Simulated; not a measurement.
# Effective band structure of SrSn7Te8 (Sn on 88 % of the Sr sites, one arrangement), part 2 of 3

How much of the parent's band structure survives the second element in SrSn7Te8 (Sn on 88 % of the Sr sites, one arrangement)? Spin–orbit coupling is left out of the bands unless a step names it.

DFT, PBE, plane-wave PAW, default files, scalar-relativistic.

So far: Set-up; Relaxing the atoms; Unfolding onto the small cell.

The structure was built from a prototype and need not be the compound's stable phase.

## (3) Unfolding onto the small cell (continued)

A(k,E), total over k along the path and E. Zero: Fermi level.

Ten even steps from '_' (0.01 eV⁻¹) to '@' (3.87 eV⁻¹), each cell a mean:
```
@@##==------......::..____::::--**@@++..__________::______..
..::--::::______..::::____....::::..==..________........____
__....::::________--==..__........__..::________::..__....__
..::::::::..____..::..--..__..::......::..______::____..::__
--::..::::------::____::..____::--------::....::::____....--
__..::..______________..::..--::______::++::__....__....____
________________________::==::________..::**..::......______
__________________________..______________::**==::..________
__________________________________________..==::____________
____..____________________::::..______....::..::......______
__..::..________________..........__........__..::::::..____
::::....______________....--------::--------==..______..____
@@##::..______________::::....--**@@**====++++++..__________
..::++==::________..::::..__..--::..::....____::::______..__
____..==**--......----::__..::__________________::..____....
______..::==++++++::..__..::____________________::..____::++
________..::....________::..______________________--..::::..
__________::________..::..________________________::++--____
::..________::..::----..________..::..______________..--::..
__::________..--::______________..__..__________________..::
____::..______________________::______..____________________
______::....::::..__________::________..________________..::
```
Columns: k along the path (Å⁻¹) from 0 to 4.46 (not evenly spaced); rows upwards: E (eV) from -6.7 to 3.99.

Peaks of A(k,E) at the labelled points: for each region the eleven nearest the zero at most, each over 6 % of that point's highest, and the highest may be left out; weight and spread sum the levels within three half widths or 0.3 eV, so near peaks share levels. Peaks of the spectral function, the first 40 of 42 rows:

| point | weight on | E (eV) | A (1/eV) | weight near the peak | rms spread of levels (eV) |
| --- | --- | --- | --- | --- | --- |
| Γ | total | -5.08 | 1.657 | 0.782 | 0.038 |
| Γ | total | -2.02 | 6.275 | 2.974 | 0.014 |
| Γ | total | 1.98 | 1.897 | 0.948 | 0.083 |
| Γ | total | 4.02 | 6.273 | 3.947 | 0.092 |
| X | total | -6.48 | 1.463 | 0.666 | 0 |
| X | total | -5.38 | 2.146 | 1.035 | 0.069 |
| X | total | -3.7 | 2.562 | 1.906 | 0.145 |
| X | total | -3.44 | 2.416 | 1.906 | 0.145 |
| X | total | -2.06 | 0.236 | 0.1 | 0.088 |
| X | total | 1.7 | 2.005 | 1.045 | 0.091 |
| X | total | 3.88 | 0.922 | 0.49 | 0.085 |
| U | total | -5 | 2.028 | 0.942 | 0 |
| U | total | -3.6 | 1.055 | 0.421 | 0.027 |
| U | total | -3.1 | 1.611 | 0.775 | 0.102 |
| U | total | -2.58 | 1.421 | 0.717 | 0.11 |
| U | total | -1.58 | 0.378 | 0.154 | 0.081 |
| U | total | 2.08 | 0.513 | 0.237 | 0.172 |
| U | total | 2.8 | 2.767 | 1.742 | 0.187 |
| U | total | 3.18 | 1.231 | 1.695 | 0.189 |
| U | total | 3.68 | 0.853 | 0.299 | 0.023 |
| K | total | -5 | 2.028 | 0.942 | 0 |
| K | total | -3.6 | 1.055 | 0.421 | 0.027 |
| K | total | -3.1 | 1.611 | 0.775 | 0.102 |
| K | total | -2.58 | 1.421 | 0.717 | 0.11 |
| K | total | -1.58 | 0.378 | 0.154 | 0.081 |
| K | total | 2.08 | 0.513 | 0.237 | 0.172 |
| K | total | 2.8 | 2.767 | 1.742 | 0.187 |
| K | total | 3.18 | 1.231 | 1.695 | 0.189 |
| K | total | 3.68 | 0.853 | 0.299 | 0.023 |
| L | total | -1.82 | 3.398 | 2.181 | 0.164 |
| L | total | 0.02 | 3.938 | 2.988 | 0.169 |
| L | total | 0.34 | 3.319 | 2.988 | 0.169 |
| L | total | 1.96 | 0.994 | 0.479 | 0.078 |
| W | total | -6.62 | 0.184 | 0.074 | 0.013 |
| W | total | -4.78 | 2.522 | 1.906 | 0.148 |
| W | total | -4.52 | 2.388 | 1.908 | 0.15 |
| W | total | -3.34 | 0.284 | 0.118 | 0.088 |
| W | total | -0.84 | 1.359 | 0.895 | 0.114 |
| W | total | 0.82 | 1.161 | 0.525 | 0.027 |
| W | total | 1.38 | 0.731 | 0.3 | 0.032 |

The DOS has structure finer than the step of the table below, so its rows give means over 1 eV, whole bins alone (the curve runs from -23.8 to 3.73 eV). Peaks (eV: height): total -21.9: 316; Te 5p -3.8: 8.65, -3.4: 10.4, -2.6: 12.3, -1.7: 11.4; Sn 5p 0.7: 9.80, 1.0: 8.13, 2.0: 10.0, 3.2: 7.59; Te 5s -11.2: 22.9; Sn 5s -7.6: 11.8, -7.0: 5.81, -6.5: 2.42, -1.2: 2.61.

* holds the states left over by the projection beside any projected weight of its own. The DOS by E, zero at the Fermi level; means over each step; 7 of 10 lines; values in states/eV/cell:

| E (eV) | total | Te 5p | Sn 5p | Te 5s | Sn 5s | Sr 4d* | Sr 5s |
| --- | --- | --- | --- | --- | --- | --- | --- |
| -23 | 0 | 0 | 0 | 0 | 0 | 0 | 0 |
| -22 | 70.0 | 0.0542 | 0.00407 | 0.0199 | 2.0e-4 | 0 | 4.2e-4 |
| -21 | 8.0e-4 | 0 | 0 | 0 | 0 | 0 | 0 |
| -20 | 0 | 0 | 0 | 0 | 0 | 0 | 0 |
| -19 | 0 | 0 | 0 | 0 | 0 | 0 | 0 |
| -18 | 5.93 | 0.0728 | 0.0158 | 0.0347 | 0.00108 | 0 | 2.0e-5 |
| -17 | 0.0650 | 8.0e-4 | 1.7e-4 | 3.8e-4 | 0 | 0 | 0 |
| -16 | 0 | 0 | 0 | 0 | 0 | 0 | 0 |
| -15 | 0 | 0 | 0 | 0 | 0 | 0 | 0 |
| -14 | 0 | 0 | 0 | 0 | 0 | 0 | 0 |
| -13 | 0.294 | 0.00418 | 0.0122 | 0.189 | 0.0690 | 0 | 0.0192 |
| -12 | 6.23 | 0.120 | 0.856 | 4.39 | 0.732 | 0.00477 | 0.110 |
| -11 | 9.47 | 0.0407 | 1.14 | 7.93 | 0.238 | 0.0147 | 0.0525 |
| -10 | 0 | 0 | 0 | 0 | 0 | 0 | 0 |
| -9 | 0.00198 | 7.4e-4 | 0 | 0 | 0.00124 | 0 | 0 |
| -8 | 6.03 | 1.74 | 0.0803 | 0.203 | 3.99 | 0.00972 | 0.00580 |
| -7 | 6.42 | 1.48 | 0.110 | 0.627 | 4.18 | 0.0141 | 0.00618 |
| -6 | 1.52 | 0.332 | 0.0418 | 0.294 | 0.846 | 0.00245 | 0.00491 |
| -5 | 4.06 | 2.22 | 1.60 | 0.0531 | 0.133 | 0.0189 | 0.0234 |
| -4 | 9.70 | 5.87 | 3.27 | 0.146 | 0.231 | 0.0668 | 0.0990 |
| -3 | 13.7 | 9.13 | 3.71 | 0.198 | 0.443 | 0.143 | 0.0819 |
| -2 | 11.9 | 9.10 | 1.78 | 0.145 | 0.625 | 0.195 | 0.0623 |
| -1 | 8.25 | 5.02 | 1.16 | 0.114 | 1.67 | 0.241 | 0.0290 |
| 0 | 1.19 | 0.240 | 0.708 | 0.0890 | 0.0990 | 0.0440 | 0.00440 |
| 1 | 10.5 | 1.37 | 7.70 | 0.747 | 0.149 | 0.496 | 0.0742 |
| 2 | 11.9 | 2.27 | 5.75 | 0.341 | 0.203 | 3.20 | 0.120 |
| 3 | 12.7 | 2.72 | 5.08 | 0.201 | 0.145 | 4.46 | 0.0702 |

Sums over each group's atoms; a table of it gives point samples, which can step over narrow peaks. The DOS of the group by E, zero at the Fermi level; 7 of 13 lines; values in states/eV:

| E (eV) | Te1: Te 5p | Sn9: Sn 5p | Sn9: Sn 5s | Te1: Te 5s | Te3: Te 5p | Te3: Te 5s | Sn14: Sn 5s |
| --- | --- | --- | --- | --- | --- | --- | --- |
| -23 | 0 | 0 | 0 | 0 | 0 | 0 | 0 |
| -22 | 0.104 | 0.00915 | 4.9e-4 | 0.0388 | 0.0418 | 0.0153 | 5.5e-5 |
| -21 | 0 | 0 | 0 | 0 | 0 | 0 | 0 |
| -20 | 0 | 0 | 0 | 0 | 0 | 0 | 0 |
| -19 | 0 | 0 | 0 | 0 | 0 | 0 | 0 |
| -18 | 0.0183 | 0.00376 | 2.1e-4 | 0.00876 | 2.1e-5 | 0 | 5.8e-5 |
| -17 | 0 | 0 | 0 | 0 | 0 | 0 | 0 |
| -16 | 0 | 0 | 0 | 0 | 0 | 0 | 0 |
| -15 | 0 | 0 | 0 | 0 | 0 | 0 | 0 |
| -14 | 0 | 0 | 0 | 0 | 0 | 0 | 0 |
| -13 | 0 | 0 | 2.5e-4 | 5.1e-4 | 0 | 2.2e-4 | 4.9e-5 |
| -12 | 0.107 | 0.675 | 0.675 | 2.54 | 0.0328 | 1.42 | 0.135 |
| -11 | 0.0123 | 0.654 | 0.118 | 5.44 | 0.00521 | 1.59 | 0.0252 |
| -10 | 0 | 0 | 0 | 0 | 0 | 0 | 0 |
| -9 | 0 | 0 | 0 | 0 | 0 | 0 | 0 |
| -8 | 1.21 | 0.0742 | 3.35 | 0.0799 | 0.546 | 0.0453 | 0.160 |
| -7 | 1.17 | 0.148 | 4.46 | 0.690 | 0.493 | 0.196 | 0.494 |
| -6 | 0.0640 | 0.00912 | 0.178 | 0.0436 | 0.0142 | 0.0269 | 0.0161 |
| -5 | 1.39 | 1.41 | 0.203 | 0.0480 | 0.676 | 0.00797 | 6.4e-4 |
| -4 | 4.52 | 2.73 | 0.166 | 0.0945 | 0.982 | 0.0203 | 0.00414 |
| -3 | 5.52 | 2.50 | 0.231 | 0.112 | 1.71 | 0.0347 | 0.00979 |
| -2 | 5.83 | 0.920 | 0.156 | 0.0417 | 1.83 | 0.0157 | 0.0816 |
| -1 | 4.83 | 0.864 | 1.38 | 0.0572 | 1.56 | 0.0356 | 0.489 |
| 0 | 0.0873 | 0.264 | 0.0835 | 0.0497 | 0.0525 | 0.0186 | 4.0e-6 |
| 1 | 1.23 | 7.57 | 0.143 | 0.595 | 0.423 | 0.305 | 0.0167 |
| 2 | 2.07 | 5.51 | 0.302 | 0.338 | 1.12 | 0.118 | 0.00402 |
| 3 | 1.75 | 3.96 | 0.114 | 0.181 | 0.725 | 0.0552 | 0.00113 |

Simulated valence spectra by photon energy, shown to 13 eV, since a deeper line would dwarf them at some energies; the 100 % can be that line's tail at the edge; this run's widths, added to any smearing of the DOS itself: Gaussian 0.15 eV, Lorentzian 0.2 eV plus 0.05 an eV of depth. Table of intensity by binding energy, zero at the Fermi level; values in % of the maximum within 13 eV:

| binding energy (eV) | 21.2 eV | 100 eV | 150 eV | 1486.7 eV | 8047.8 eV |
| --- | --- | --- | --- | --- | --- |
| -1.0 | 1.64 | 2.42 | 1.24 | 3.06 | 1.46 |
| -0.5 | 2.52 | 2.92 | 1.83 | 4.11 | 2.13 |
| 0.0 | 5.62 | 4.87 | 4.26 | 7.96 | 4.81 |
| 0.5 | 25.0 | 16.2 | 18.8 | 31.1 | 20.9 |
| 1.0 | 55.6 | 30.2 | 37.5 | 64.2 | 42.7 |
| 1.5 | 60.5 | 28.0 | 35.6 | 66.3 | 42.1 |
| 2.0 | 77.7 | 26.0 | 35.2 | 76.1 | 44.7 |
| 2.5 | 99.4 | 34.1 | 46.8 | 99.2 | 58.8 |
| 3.0 | 81.1 | 26.8 | 36.6 | 80.5 | 46.8 |
| 3.5 | 80.4 | 26.8 | 36.5 | 80.5 | 46.7 |
| 4.0 | 61.1 | 21.5 | 28.4 | 62.4 | 36.2 |
| 4.5 | 45.0 | 17.9 | 22.3 | 47.9 | 28.0 |
| 5.0 | 26.3 | 13.6 | 15.1 | 30.8 | 18.4 |
| 5.5 | 10.3 | 12.0 | 11.1 | 17.9 | 12.3 |
| 6.0 | 6.68 | 16.3 | 14.9 | 19.2 | 15.4 |
| 6.5 | 8.73 | 29.0 | 28.2 | 32.2 | 28.5 |
| 7.0 | 13.5 | 46.8 | 47.3 | 51.9 | 47.5 |
| 7.5 | 19.1 | 60.2 | 61.6 | 67.8 | 62.0 |
| 8.0 | 12.8 | 38.2 | 37.5 | 43.2 | 38.0 |
| 8.5 | 4.57 | 17.2 | 14.2 | 18.3 | 14.5 |
| 9.0 | 2.04 | 12.3 | 8.47 | 12.1 | 8.67 |
| 9.5 | 1.28 | 12.7 | 8.47 | 12.1 | 8.64 |
| 10.0 | 0.990 | 16.6 | 12.2 | 15.7 | 12.3 |
| 10.5 | 1.01 | 29.3 | 25.3 | 28.3 | 25.4 |
| 11.0 | 1.59 | 74.5 | 73.0 | 73.4 | 73.0 |
| 11.5 | - | 94.3 | 93.8 | 93.7 | 93.8 |
| 12.0 | - | 60.8 | 57.2 | 59.8 | 57.2 |
| 12.5 | - | 36.1 | 29.8 | 34.4 | 29.8 |

Maxima picked by a test of local sharpness, so broad peaks and shoulders can be missing; peaks within 0.45 eV of a curve's cut are left out. Valence peaks, by row:

| photon energy (eV) | binding energy (eV) | height (% of the maximum within 13 eV) | main shell | its share (%) |
| --- | --- | --- | --- | --- |
| 21.2 | 7.55 | 19.28 | Te 5p | 95.52 |
| 21.2 | 3.3 | 86 | Te 5p | 81.69 |
| 21.2 | 2.55 | 100 | Te 5p | 85.07 |
| 21.2 | 1.75 | 79.92 | Te 5p | 90.11 |
| 21.2 | 1.2 | 61.44 | Te 5p | 85.52 |
| 100 | 21.9 | 1843 | Sn 4d | 99.96 |
| 100 | 11.35 | 100 | Te 5s | 86.28 |
| 100 | 7.5 | 60.5 | Sn 5s | 75.86 |
| 100 | 3.3 | 28.28 | Te 5p | 53.28 |
| 100 | 2.55 | 34.47 | Te 5p | 52.92 |
| 100 | 1.7 | 30.37 | Te 5p | 49.6 |
| 100 | 1.2 | 33.03 | Sn 5s | 46.73 |
| 150 | 21.9 | 53.77 | Sn 4d | 97.72 |
| 150 | 17.75 | 45.48 | Sr 4p | 94.79 |
| 150 | 11.35 | 100 | Te 5s | 92.38 |
| 150 | 7.5 | 62.01 | Sn 5s | 77.4 |
| 150 | 3.3 | 38.88 | Te 5p | 63.58 |
| 150 | 2.55 | 47.25 | Te 5p | 63.34 |
| 150 | 1.7 | 40.07 | Te 5p | 61.69 |
| 150 | 1.2 | 41.33 | Te 5p | 44.72 |
| 1487 | 21.9 | 1292 | Sn 4d | 99.86 |
| 1487 | 17.75 | 102.5 | Sr 4p | 68.19 |
| 1487 | 11.35 | 99.31 | Te 5s | 83.79 |
| 1487 | 7.5 | 68.17 | Sn 5s | 61.86 |
| 1487 | 3.3 | 85.63 | Te 5p | 71.64 |
| 1487 | 2.55 | 100 | Te 5p | 74.28 |
| 1487 | 1.75 | 80.87 | Te 5p | 77.75 |
| 1487 | 1.2 | 71.13 | Te 5p | 64.49 |
| 8048 | 21.9 | 130.3 | Sn 4d | 99.32 |
| 8048 | 17.75 | 25.5 | Sr 4p | 83.15 |
| 8048 | 11.35 | 100 | Te 5s | 91.86 |
| 8048 | 7.5 | 62.39 | Sn 5s | 73.3 |
| 8048 | 3.3 | 49.73 | Te 5p | 69.87 |
| 8048 | 2.55 | 59.34 | Te 5p | 70.9 |
| 8048 | 1.7 | 49.1 | Te 5p | 70.76 |
| 8048 | 1.2 | 47.11 | Te 5p | 55.16 |

Sums over each group's atoms; left-over states aren't shared out by site. Site centres, by row:

| group | element | shell | occupied states | centre of occupied part (eV) | centre up to the window's top (eV) |
| --- | --- | --- | --- | --- | --- |
| Te1 | Te | 5s | 10.77 | -10.76 | -9.699 |
| Te1 | Te | 5p | 26.8 | -3.243 | -2.364 |
| Te3 | Te | 5s | 3.592 | -10.71 | -9.599 |
| Te3 | Te | 5p | 8.561 | -3.314 | -2.204 |
| Sn9 | Sn | 5s | 11.3 | -6.392 | -6.015 |
| Sn9 | Sn | 5p | 11.96 | -4.419 | -0.7368 |
| Sn9 | Sn | 4d | 59.99 | -21.9 | -21.9 |
| Sr11 | Sr | 5s | 0.4966 | -6.452 | -3.431 |
| Sr11 | Sr | 4p | 5.872 | -17.73 | -17.73 |
| Sr11 | Sr | 5p | 0.1158 | -6.637 | -5.993 |
| Sn14 | Sn | 5s | 1.933 | -6.134 | -6.055 |
| Sn14 | Sn | 5p | 1.865 | -4.938 | -0.4419 |
| Sn14 | Sn | 4d | 9.999 | -21.84 | -21.84 |

Recipe: projected DOS times atomic cross section and asymmetry factor (linear light, 10° from the polarisation), occupied states only, Fermi edge at 300 K, a Lorentzian width of 0.2 eV growing by 0.05 eV per eV of binding energy, and a resolution of 0.15 eV. Curves are cut 10 eV under the photon energy, above any shell that the free atom's threshold puts out of reach, or at the lower edge of the window: 11.2 eV at 21.2 eV, 23.8 eV at 100 eV, 23.8 eV at 150 eV, 23.8 eV at 1486.7 eV and 23.8 eV at 8047.8 eV. A star in tables and legends marks shells that hold the states left over by the projection (0.5 % of the filled ones), a stand-in for orbitals that the files don't project on. Matrix elements of the solid and inelastic losses aren't modelled, nor non-dipole terms, which matter above 3 keV.

Share of each shell in the spectrum's area (%), by photon energy:

| shell | 21.2 eV | 100 eV | 150 eV | 1486.7 eV | 8047.8 eV |
| --- | --- | --- | --- | --- | --- |
| Te 5s | 0.1 | 4.1 | 28.7 | 4.8 | 22.8 |
| Te 5p | 84.5 | 1.6 | 17.4 | 8.1 | 19.6 |
| Sn 5s | 0.0 | 2.9 | 19.8 | 3.3 | 15.1 |
| Sn 5p | 13.4 | 0.4 | 4.1 | 1.9 | 4.2 |
| Sn 4d | 0.0 | 90.2 | 17.0 | 78.2 | 33.5 |
| Sr 4p | 0.0 | 0.8 | 11.9 | 3.6 | 4.7 |
| Sr 4d* | 1.9 | 0.0 | 0.8 | 0.1 | 0.0 |

States with weight above 0.08 nearest the zero at Γ of the zone, within the window kept, -7.0 to 4.0 eV (levels that the program groups as degenerate share a row):

| E (eV) | weight, total |
| --- | --- |
| -5.08 | 0.77 |
| -2.04 | 0.14 |
| -2.03 | 2.82 |
| 1.70 | 0.10 |
| 1.97 | 0.85 |
| 3.87 | 1.77 |

States with weight above 0.08 nearest the zero at X of the zone, within the window kept, -7.0 to 4.0 eV (levels that the program groups as degenerate share a row):

| E (eV) | weight, total |
| --- | --- |
| -6.48 | 0.67 |
| -5.37 | 0.97 |
| -3.71 | 1.00 |
| -3.42 | 0.91 |
| 1.70 | 0.91 |
| 1.97 | 0.14 |
| 3.87 | 0.34 |

States with weight above 0.08 nearest the zero at U of the zone, within the window kept, -7.0 to 4.0 eV (levels that the program groups as degenerate share a row):

| E (eV) | weight, total |
| --- | --- |
| -3.11 | 0.64 |
| -2.84 | 0.14 |
| -2.58 | 0.52 |
| -1.57 | 0.12 |
| 2.01 | 0.10 |
| 2.11 | 0.08 |
| 2.74 | 0.40 |
| 2.82 | 0.69 |
| 2.83 | 0.21 |
| 3.21 | 0.37 |

States with weight above 0.08 nearest the zero at K of the zone, within the window kept, -7.0 to 4.0 eV (levels that the program groups as degenerate share a row):

| E (eV) | weight, total |
| --- | --- |
| -3.11 | 0.64 |
| -2.84 | 0.14 |
| -2.58 | 0.52 |
| -1.57 | 0.12 |
| 2.01 | 0.10 |
| 2.11 | 0.08 |
| 2.74 | 0.40 |
| 2.82 | 0.69 |
| 2.83 | 0.21 |
| 3.21 | 0.37 |

The largest force component on a free atom is 0.018 eV/Å, so the atoms are at rest for these settings too. At the Fermi level the DOS is 0.93 states/eV a cell, a small value.

Measured cost: 21 s on 8 threads of Intel Xeon at 2.60GHz (Ice Lake), shared host (SCF, states at listed k-points and DOS, PBE, SrSn7Te8, 16 atoms, k-mesh 4×4×4, cutoff 420 eV).

(Part 2 of 3 ends here.)

[Logs are printed without paths, hosts, clocks, repeated set-up lines and the standing remarks that a program may print on its own settings, such as how far it seeks lower states.]

[Hosts, paths, dates, database ids (printed as entryN), source tags and the programs' standing remarks are cut or masked in the printed files.]

[Maps of the electrostatic potential energy from the program leave out the sawtooth potential of an applied field or a dipole correction, so their vacuum need not be flat; work functions include it.]
